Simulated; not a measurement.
Entries from a set of simulations; values are calculated unless marked as measured.

Ag(100) / 5.0 Å / 3 layers Fe(100) / 5.0 Å / Ag(100): current against voltage. The cell holds 27 atoms: 24 Ag and 3 Fe. Cell: a = 2.889 Å, b = 2.889 Å, c = 71.769 Å, α = 90.0°, β = 90.0°, γ = 90.0°. It derives from Ag and Fe. Regions: left lead, 12 atoms (12 Ag); right lead, 12 atoms (12 Ag); film, 3 atoms (3 Fe). Vacuum lies along c. The calculation used plane-wave DFT, PBE, PAW files, collinear spin; density and current solved under bias between two reservoirs (Landauer), atoms on ideal sites; PAW set soft_1, with cutoff 420 eV, 7×7×1 k-mesh, Fermi-Dirac occupations, smearing width 0.1 eV, lead face Ag(100), film Fe(100), film layers 3, gap left 5 Å, gap right 5 Å, PAW set soft 1, starting moments on Fe, summing to 9 μB in one of its runs. The conductance at 0 V, with the probe is 3.7e13 S/m². The current density at 0.5 V, with the probe is 1.97e13 A/m² and the voltage drop at 0.5 V, with the probe is 0.478 V. It took 2 runs, 38 min in all on 4 threads of Intel Xeon Platinum 8488C (Sapphire Rapids), shared host (the runs of this entry). With the voltage probe the junction passes 2.0e13 A/m² at 0.5 V and has a conductance of 3.7e13 S/m² at 0 V. With 0.040 G0 per surface cell the junction is in the tunnelling regime. The run is spin-polarised, with a total moment of 8.74 μB a cell (absolute 9.03). The program's warnings: xc potential rough in thin density. On every other k-point the current without the probe differs by up to 23 % (at 0.5 V), so the mesh isn't converged. One magnetic start was tried, and the two spins conduct in parallel without mixing.

[Hosts, paths, dates, database ids (printed as entryN), source tags and the programs' standing remarks are cut or masked in the printed files.]
